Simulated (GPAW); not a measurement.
**Settings that the conductance of an Os chain with one O atom in line needs**

Aim: the cheapest settings that leave the conductance of an Os chain with one O atom in line unchanged.

Program: GPAW 26.7.0. Level of theory: GPAW LCAO, PAW setups; Landauer transmission from Green's functions with principal layers (ASE), zero bias. Results are calculated unless marked as measured.

**1. Starting point**

The cell holds 15 atoms: 14 Os and 1 O. Its edges and angles: a = 9.000 Å, b = 9.000 Å, c = 32.917 Å, α = 90.0°, β = 90.0°, γ = 90.0°. Regions: left lead, 7 atoms (7 Os); channel, 1 atom (1 O); right lead, 7 atoms (7 Os). Vacuum lies along a and b. The structure is stacked along c, and the current runs across the ab planes.

Coordinates:

```cif
data_structure
_symmetry_space_group_name_H-M 'P 1'
_symmetry_Int_Tables_number 1
_cell_length_a 9.0000
_cell_length_b 9.0000
_cell_length_c 32.9168
_cell_angle_alpha 90.000
_cell_angle_beta 90.000
_cell_angle_gamma 90.000
_cell_volume 2666.26
loop_
_atom_site_label
_atom_site_type_symbol
_atom_site_fract_x
_atom_site_fract_y
_atom_site_fract_z
_atom_site_occupancy
Os1 Os 0.50000 0.50000 0.03463 1
Os2 Os 0.50000 0.50000 0.10390 1
Os3 Os 0.50000 0.50000 0.17316 1
Os4 Os 0.50000 0.50000 0.24243 1
Os5 Os 0.50000 0.50000 0.31169 1
Os6 Os 0.50000 0.50000 0.38096 1
Os7 Os 0.50000 0.50000 0.45023 1
O8 O 0.50000 0.50000 0.50000 1
Os9 Os 0.50000 0.50000 0.54977 1
Os10 Os 0.50000 0.50000 0.61904 1
Os11 Os 0.50000 0.50000 0.68831 1
Os12 Os 0.50000 0.50000 0.75757 1
Os13 Os 0.50000 0.50000 0.82684 1
Os14 Os 0.50000 0.50000 0.89610 1
Os15 Os 0.50000 0.50000 0.96537 1
```

**2. Base settings**

All settings start at ordinary values; they are then varied in turn, with meshes following the cell where its length changes.

run.py

```python
import json
import numpy as np
from ase import Atoms
from ase.transport.calculators import TransportCalculator
from gpaw import GPAW, FermiDirac
from gpaw.lcao.tools import get_lcao_hamiltonian
from scipy.linalg import eigh

# The junction with lead layers at both ends, along the third cell vector
device = Atoms(
    ['Os', 'Os', 'Os', 'Os', 'Os', 'Os', 'Os', 'O', 'Os', 'Os', 'Os', 'Os', 'Os', 'Os', 'Os'],
    positions=[
        [4.50000, 4.50000, 1.14000],
        [4.50000, 4.50000, 3.42000],
        [4.50000, 4.50000, 5.70000],
        [4.50000, 4.50000, 7.98000],
        [4.50000, 4.50000, 10.26000],
        [4.50000, 4.50000, 12.54000],
        [4.50000, 4.50000, 14.82000],
        [4.50000, 4.50000, 16.45840],
        [4.50000, 4.50000, 18.09680],
        [4.50000, 4.50000, 20.37680],
        [4.50000, 4.50000, 22.65680],
        [4.50000, 4.50000, 24.93680],
        [4.50000, 4.50000, 27.21680],
        [4.50000, 4.50000, 29.49680],
        [4.50000, 4.50000, 31.77680]],
    cell=[[9.0, 0.0, 0.0], [0.0, 9.0, 0.0], [0.0, 0.0, 32.9168]],
    pbc=True)

# One principal layer of the lead: the first 5 atoms of the device
lead = Atoms(
    ['Os', 'Os', 'Os', 'Os', 'Os'],
    positions=[
        [4.50000, 4.50000, 1.14000],
        [4.50000, 4.50000, 3.42000],
        [4.50000, 4.50000, 5.70000],
        [4.50000, 4.50000, 7.98000],
        [4.50000, 4.50000, 10.26000]],
    cell=[[9.0, 0.0, 0.0], [0.0, 9.0, 0.0], [0.0, 0.0, 11.4]],
    pbc=True)

settings = dict(mode='lcao', basis='szp(dzp)', xc='LDA', h=0.18,
                occupations=FermiDirac(0.1), maxiter=250,
                mixer=dict(beta=0.1, nmaxold=8, weight=100.0),
                convergence=dict(density=0.0001))
energies = np.arange(-3, 3 + 1e-9, 0.075)
eta = 0.0001
n1, n2 = 1, 1
# k and -k transmit alike, so half of the mesh across the current serves
mesh = [(i, j) for i in range(n1) for j in range(n2) if (i, j) <= (-i % n1, -j % n2)]
weights = np.array([1 if (i, j) == (-i % n1, -j % n2) else 2 for i, j in mesh]) / (n1 * n2)

# [... helper functions left out ...]
fermi_lead = ground_state(lead, (1, 1, 10), 'lead.txt')
fermi_device = ground_state(device, (1, 1, 3), 'device.txt')
# [... loop over the mesh left out, but for ...]
        # Shift the lead onto the potential of the device's first layer
        shift = ((H[:, 0, 0] - H0[:, 0, 0]) / S0[0, 0]).real.mean()
# [...]
kT = 8.617333e-5 * 300
bias = [0.1, 0.2, 0.5, 1.0, 1.5, 2.0]
# [... integrals and printing left out ...]
```

The run is started by

```sh
$ OMP_NUM_THREADS=1 OPENBLAS_NUM_THREADS=2 python run.py
```

What it wrote:

```text
basis functions: device 219, principal layer 75
Fermi level: lead -3.4601 eV, device -3.4833 eV; lead shifted by 0.0133 eV
largest coupling past the next layer 1.07e-06 eV, largest misfit of the first layer 0.128 eV
  E-E_F (eV)   T (one spin)  [channel counts left out]
    -3.000    1.3152e+00
    -2.925    1.3557e+00
    -2.850    1.3981e+00
    -2.775    1.4415e+00
    -2.700    1.4853e+00
    -2.625    1.5286e+00
    -2.550    1.5706e+00
    -2.475    1.6106e+00
    -2.400    1.9863e+00
    -2.325    1.8535e+00
    -2.250    1.9709e+00
    -2.175    2.0571e+00
    -2.100    2.1244e+00
    -2.025    2.1836e+00
    -1.950    2.2427e+00
    -1.875    2.3042e+00
[...]
2.475    4.2318e-01
     2.550    4.2401e-01
     2.625    4.2487e-01
     2.700    4.2572e-01
     2.775    4.2654e-01
     2.850    4.2730e-01
     2.925    4.2797e-01
     3.000    4.2853e-01
conductance at 300 K: 2.9735 G0 a cell; thermopower 0.2937 uV/K
current from the zero-bias T(E) at 0.1 V: 23.026 uA
current from the zero-bias T(E) at 0.2 V: 45.98 uA
current from the zero-bias T(E) at 0.5 V: 113.85 uA
current from the zero-bias T(E) at 1.0 V: 223.53 uA
current from the zero-bias T(E) at 1.5 V: 330.36 uA
current from the zero-bias T(E) at 2.0 V: 434.76 uA
```

It took 92 s on 2 threads of Arm Neoverse V2, shared host; peak memory 1.9 GiB.

This run has no spin polarisation, although Os can carry a moment.

This step gave:

| Item | Value |
| --- | --- |
| conductance | 2.973 G₀ |
| largest coupling past the next principal layer | 1.07e-6 eV |
| largest misfit of the first principal layer | 0.1280 eV |
| shift that aligns the lead | 0.01329 eV |
| basis functions of the junction | 219 |
| basis functions of a principal layer | 75 |
| transmission at the Fermi level (one spin) | 2.979 |

One spin. The transmission, zone mean by energy, zero at the Fermi level:

```tsv
energy (eV)	transmission, zone mean
-3.0000	1.32
-2.7750	1.44
-2.4750	1.61
-2.2500	1.97
-2.0250	2.18
-1.7250	2.43
-1.5000	2.58
-1.2750	2.66
-0.9750	2.74
-0.7500	2.78
-0.5250	2.84
-0.2250	2.93
0.0000	2.98
0.2250	2.86
0.5250	2.72
0.7500	2.68
0.9750	2.60
1.2750	2.19
1.5000	2.08
1.7250	1.92
2.0250	1.42
2.2500	0.421
2.4750	0.423
2.7750	0.427
3.0000	0.429
```

Not self-consistent under bias; the bias window is split evenly. Current through one cell, from the zero-bias transmission against bias:

```tsv
bias (V)	current through one cell, from the zero-bias transmission (μA)
0.100	23.0
0.200	46.0
0.500	114
1.000	224
1.500	330
2.000	435
```

Couplings past the next layer reach 1.1e-6 eV, small enough to drop; the matrix elements of the cell's first layer differ from the bulk lead's by up to 0.13 eV. That layer keeps its own values in the calculation, and only beyond it is the lead taken as perfect. The Fermi levels of lead and junction count from different zeros of potential, one for each periodic cell; with both set to zero, the small remaining shift is what aligns them. Without spin-orbit coupling, which is large for these atoms, channel counts and T are those of the scalar-relativistic bands. By hand: G = 2.973 × 77.48 μS = 230 μS, a resistance of 4.34 kΩ; at 0.1 V a linear junction would pass 23.0 μA, and the integral over the bias window gives 23.0 μA.

**3. Varying the energy step: de = 0.2**

The thermal integrals interpolate T(E), so the step must resolve what lies within a few kT of the Fermi level.

run.py, as its differences from that of step 2:

```diff
@@ -46,3 +46,3 @@
                 convergence=dict(density=0.0001))
-energies = np.arange(-3, 3 + 1e-9, 0.075)
+energies = np.arange(-3, 3 + 1e-9, 0.2)
 eta = 0.0001
```

What it wrote:

```text
basis functions: device 219, principal layer 75
Fermi level: lead -3.4601 eV, device -3.4833 eV; lead shifted by 0.0133 eV
largest coupling past the next layer 1.07e-06 eV, largest misfit of the first layer 0.128 eV
  E-E_F (eV)   T (one spin)  [channel counts left out]
    -3.000    1.3152e+00
    -2.800    1.4270e+00
    -2.600    1.5428e+00
    -2.400    1.9863e+00
    -2.200    2.0348e+00
    -2.000    2.2031e+00
    -1.800    2.3675e+00
    -1.600    2.5212e+00
    -1.400    2.6205e+00
    -1.200    2.6888e+00
    -1.000    2.7364e+00
    -0.800    2.7676e+00
    -0.600    2.8183e+00
    -0.400    2.8718e+00
    -0.200    2.9363e+00
     0.000    2.9795e+00
[...]
1.600    2.0220e+00
     1.800    1.8356e+00
     2.000    1.4806e+00
     2.200    7.0859e-01
     2.400    4.2242e-01
     2.600    4.2458e-01
     2.800    4.2680e-01
     3.000    4.2853e-01
conductance at 300 K: 2.9664 G0 a cell; thermopower 0.364 uV/K
current from the zero-bias T(E) at 0.1 V: 22.963 uA
current from the zero-bias T(E) at 0.2 V: 45.827 uA
current from the zero-bias T(E) at 0.5 V: 113.58 uA
current from the zero-bias T(E) at 1.0 V: 223.38 uA
current from the zero-bias T(E) at 1.5 V: 330.25 uA
current from the zero-bias T(E) at 2.0 V: 434.57 uA
```

It took 89 s on 2 threads; peak memory 1.9 GiB.

This step gave:

```yaml
conductance: 2.966 G₀
```

One spin. The transmission, zone mean by energy, zero at the Fermi level:

```tsv
energy (eV)	transmission, zone mean
-3.00	1.32
-2.80	1.43
-2.40	1.99
-2.20	2.03
-1.80	2.37
-1.60	2.52
-1.20	2.69
-1.00	2.74
-0.80	2.77
-0.40	2.87
-0.20	2.94
0.00	2.98
0.20	2.88
0.40	2.77
0.80	2.66
1.00	2.58
1.20	2.33
1.60	2.02
1.80	1.84
2.20	0.709
2.40	0.422
2.80	0.427
3.00	0.429
```

Not self-consistent under bias; the bias window is split evenly. The current through one cell, from the zero-bias transmission by bias:

```tsv
bias (V)	current through one cell, from the zero-bias transmission (μA)
0.100	23.0
0.200	45.8
0.500	114
1.000	223
1.500	330
2.000	435
```

The conductance, 2.97 G₀, lies 0.2 % below that of the base run.

**4. Energy step: de = 0.1**

run.py, as its differences from that of step 3:

```diff
@@ -46,3 +46,3 @@
                 convergence=dict(density=0.0001))
-energies = np.arange(-3, 3 + 1e-9, 0.2)
+energies = np.arange(-3, 3 + 1e-9, 0.1)
 eta = 0.0001
```

What it wrote:

```text
basis functions: device 219, principal layer 75
Fermi level: lead -3.4601 eV, device -3.4833 eV; lead shifted by 0.0133 eV
largest coupling past the next layer 1.07e-06 eV, largest misfit of the first layer 0.128 eV
  E-E_F (eV)   T (one spin)  [channel counts left out]
    -3.000    1.3152e+00
    -2.900    1.3696e+00
    -2.800    1.4270e+00
    -2.700    1.4853e+00
    -2.600    1.5428e+00
    -2.500    1.5975e+00
    -2.400    1.9863e+00
    -2.300    1.8971e+00
    -2.200    2.0348e+00
    -2.100    2.1244e+00
    -2.000    2.2031e+00
    -1.900    2.2834e+00
    -1.800    2.3675e+00
    -1.700    2.4494e+00
    -1.600    2.5212e+00
    -1.500    2.5782e+00
[...]
2.300    4.2156e-01
     2.400    4.2242e-01
     2.500    4.2345e-01
     2.600    4.2458e-01
     2.700    4.2572e-01
     2.800    4.2680e-01
     2.900    4.2775e-01
     3.000    4.2853e-01
conductance at 300 K: 2.9722 G0 a cell; thermopower 0.3005 uV/K
current from the zero-bias T(E) at 0.1 V: 23.015 uA
current from the zero-bias T(E) at 0.2 V: 45.959 uA
current from the zero-bias T(E) at 0.5 V: 113.82 uA
current from the zero-bias T(E) at 1.0 V: 223.52 uA
current from the zero-bias T(E) at 1.5 V: 330.35 uA
current from the zero-bias T(E) at 2.0 V: 434.74 uA
```

The job ended after 92 s (2 threads; peak memory 1.9 GiB).

Numbers from this step:

```yaml
conductance: 2.972 G₀
```

One spin. Transmission, zone mean against energy, zero at the Fermi level:

```tsv
energy (eV)	transmission, zone mean
-3.00	1.32
-2.80	1.43
-2.70	1.49
-2.50	1.60
-2.40	1.99
-2.20	2.03
-2.00	2.20
-1.90	2.28
-1.70	2.45
-1.50	2.58
-1.40	2.62
-1.20	2.69
-1.10	2.72
-0.90	2.75
-0.70	2.79
-0.60	2.82
-0.40	2.87
-0.20	2.94
-0.10	2.97
0.00	2.98
0.10	2.95
0.20	2.88
0.40	2.77
0.60	2.71
0.70	2.69
0.90	2.63
1.10	2.51
1.20	2.33
1.40	2.13
1.50	2.08
1.70	1.94
1.90	1.69
2.00	1.48
2.20	0.709
2.40	0.422
2.50	0.423
2.70	0.426
2.80	0.427
3.00	0.429
```

Not self-consistent under bias; the bias window is split evenly. Current through one cell, from the zero-bias transmission against bias:

```tsv
bias (V)	current through one cell, from the zero-bias transmission (μA)
0.100	23.0
0.200	46.0
0.500	114
1.000	224
1.500	330
2.000	435
```

The conductance equals that of the base run to 0.2 %.

**5. Energy step: de = 0.025**

run.py, as its differences from that of step 4:

```diff
@@ -46,3 +46,3 @@
                 convergence=dict(density=0.0001))
-energies = np.arange(-3, 3 + 1e-9, 0.1)
+energies = np.arange(-3, 3 + 1e-9, 0.025)
 eta = 0.0001
```

What it wrote:

```text
basis functions: device 219, principal layer 75
Fermi level: lead -3.4601 eV, device -3.4833 eV; lead shifted by 0.0133 eV
largest coupling past the next layer 1.07e-06 eV, largest misfit of the first layer 0.128 eV
  E-E_F (eV)   T (one spin)  [channel counts left out]
    -3.000    1.3152e+00
    -2.975    1.3285e+00
    -2.950    1.3420e+00
[...]
2.975    4.2835e-01
     3.000    4.2853e-01
conductance at 300 K: 2.9751 G0 a cell; thermopower 0.2876 uV/K
current from the zero-bias T(E) at 0.1 V: 23.039 uA
current from the zero-bias T(E) at 0.2 V: 46.004 uA
current from the zero-bias T(E) at 0.5 V: 113.89 uA
current from the zero-bias T(E) at 1.0 V: 223.55 uA
current from the zero-bias T(E) at 1.5 V: 330.38 uA
current from the zero-bias T(E) at 2.0 V: 434.78 uA
```

Elapsed: 99 s, on 2 threads; peak memory 1.9 GiB.

The conductance equals that of the base run to 0.2 %.

**6. Energy step: de = 0.0125**

run.py, as its differences from that of step 5:

```diff
@@ -46,3 +46,3 @@
                 convergence=dict(density=0.0001))
-energies = np.arange(-3, 3 + 1e-9, 0.025)
+energies = np.arange(-3, 3 + 1e-9, 0.0125)
 eta = 0.0001
```

What it wrote:

```text
basis functions: device 219, principal layer 75
Fermi level: lead -3.4601 eV, device -3.4833 eV; lead shifted by 0.0133 eV
largest coupling past the next layer 1.07e-06 eV, largest misfit of the first layer 0.128 eV
  E-E_F (eV)   T (one spin)  [channel counts left out]
    -3.000    1.3152e+00
    -2.987    1.3218e+00
    -2.975    1.3285e+00
[...]
2.988    4.2844e-01
     3.000    4.2853e-01
conductance at 300 K: 2.9752 G0 a cell; thermopower 0.2868 uV/K
current from the zero-bias T(E) at 0.1 V: 23.04 uA
current from the zero-bias T(E) at 0.2 V: 46.006 uA
current from the zero-bias T(E) at 0.5 V: 113.89 uA
current from the zero-bias T(E) at 1.0 V: 223.55 uA
current from the zero-bias T(E) at 1.5 V: 330.38 uA
current from the zero-bias T(E) at 2.0 V: 434.79 uA
```

It took 1.8 min on 2 threads; peak memory 1.9 GiB.

One spin. The transmission, zone mean by energy, zero at the Fermi level:

```tsv
energy (eV)	transmission, zone mean
-3.000	1.32
-2.800	1.43
-2.600	1.54
-2.400	1.99
-2.200	2.03
-2.000	2.20
-1.800	2.37
-1.600	2.52
-1.400	2.62
-1.200	2.69
-1.000	2.74
-0.800	2.77
-0.600	2.82
-0.400	2.87
-0.200	2.94
-0.025	2.98
0.000	2.98
0.200	2.88
0.400	2.77
0.600	2.71
0.800	2.66
1.000	2.58
1.200	2.33
1.400	2.13
1.600	2.02
1.800	1.84
2.000	1.48
2.200	0.709
2.400	0.422
2.600	0.425
2.800	0.427
3.000	0.429
```

The conductance equals that of the base run to 0.2 %.

**7. Convergence in the energy step**

The runs and the base run on one axis.

This step: convergence of the conductance (GPAW 26.7.0).

Conductance against energy step:

```tsv
energy step (eV)	conductance (G₀)
0.0125	2.98
0.0250	2.98
0.0750	2.97
0.1000	2.97
0.2000	2.97
```

**8. Density threshold: conv = 0.1**

The Hamiltonian is taken from the last density. The density threshold is one of the tests that end the cycle; the energy must settle too, so a loose value may not be the test that decides.

This step: GPAW LCAO, PAW setups; Landauer transmission from Green's functions with principal layers (ASE), zero bias (GPAW 26.7.0).

run.py, as its differences from that of step 6:

```diff
@@ -45,4 +45,4 @@
                 mixer=dict(beta=0.1, nmaxold=8, weight=100.0),
-                convergence=dict(density=0.0001))
-energies = np.arange(-3, 3 + 1e-9, 0.0125)
+                convergence=dict(density=0.1))
+energies = np.arange(-3, 3 + 1e-9, 0.075)
 eta = 0.0001
```

What it wrote:

```text
basis functions: device 219, principal layer 75
Fermi level: lead -3.4828 eV, device -3.4938 eV; lead shifted by -0.0145 eV
largest coupling past the next layer 1.07e-06 eV, largest misfit of the first layer 0.224 eV
  E-E_F (eV)   T (one spin)  [channel counts left out]
    -3.000    1.2969e+00
    -2.925    1.3308e+00
    -2.850    1.3689e+00
    -2.775    1.4113e+00
    -2.700    1.4580e+00
    -2.625    1.5072e+00
    -2.550    1.5588e+00
    -2.475    1.6113e+00
    -2.400    1.7002e+00
    -2.325    1.7945e+00
    -2.250    1.9715e+00
    -2.175    2.1176e+00
    -2.100    2.2118e+00
    -2.025    2.2632e+00
    -1.950    2.3096e+00
    -1.875    2.3602e+00
[...]
2.475    4.1920e-01
     2.550    4.1991e-01
     2.625    4.2062e-01
     2.700    4.2132e-01
     2.775    4.2198e-01
     2.850    4.2257e-01
     2.925    4.2307e-01
     3.000    4.2346e-01
conductance at 300 K: 2.9931 G0 a cell; thermopower 0.02363 uV/K
current from the zero-bias T(E) at 0.1 V: 23.174 uA
current from the zero-bias T(E) at 0.2 V: 46.251 uA
current from the zero-bias T(E) at 0.5 V: 114.16 uA
current from the zero-bias T(E) at 1.0 V: 224.16 uA
current from the zero-bias T(E) at 1.5 V: 330.98 uA
current from the zero-bias T(E) at 2.0 V: 435.51 uA
```

The job ended after 45 s (2 threads; peak memory 1.9 GiB).

This step gave:

* conductance: 2.993 G₀
* largest misfit of the first principal layer: 0.2238 eV
* shift that aligns the lead: -0.01448 eV
* transmission at the Fermi level (one spin): 3.000

One spin. The transmission, zone mean by energy, zero at the Fermi level:

```tsv
energy (eV)	transmission, zone mean
-3.00	1.30
-2.77	1.41
-2.55	1.56
-2.40	1.70
-2.17	2.12
-1.95	2.31
-1.73	2.47
-1.57	2.57
-1.35	2.68
-1.12	2.74
-0.90	2.76
-0.75	2.77
-0.53	2.89
-0.30	2.89
-0.07	2.99
0.00	3.00
0.07	2.99
0.30	2.80
0.53	2.72
0.75	2.64
0.90	2.63
1.12	2.58
1.35	2.14
1.57	2.04
1.73	1.94
1.95	1.63
2.17	0.851
2.40	0.419
2.55	0.420
2.77	0.422
3.00	0.423
```

Not self-consistent under bias; the bias window is split evenly. Table of current through one cell, from the zero-bias transmission by bias:

```tsv
bias (V)	current through one cell, from the zero-bias transmission (μA)
0.100	23.2
0.200	46.3
0.500	114
1.000	224
1.500	331
2.000	436
```

The conductance, 2.99 G₀, lies 0.7 % above that of the base run.

(Continued in part 2 of 4.)

[Logs are printed without paths, hosts, clocks, repeated set-up lines and the standing remarks that a program may print on its own settings, such as how far it seeks lower states.]

[Hosts, paths, dates, database ids (printed as entryN), source tags and the programs' standing remarks are cut or masked in the printed files.]
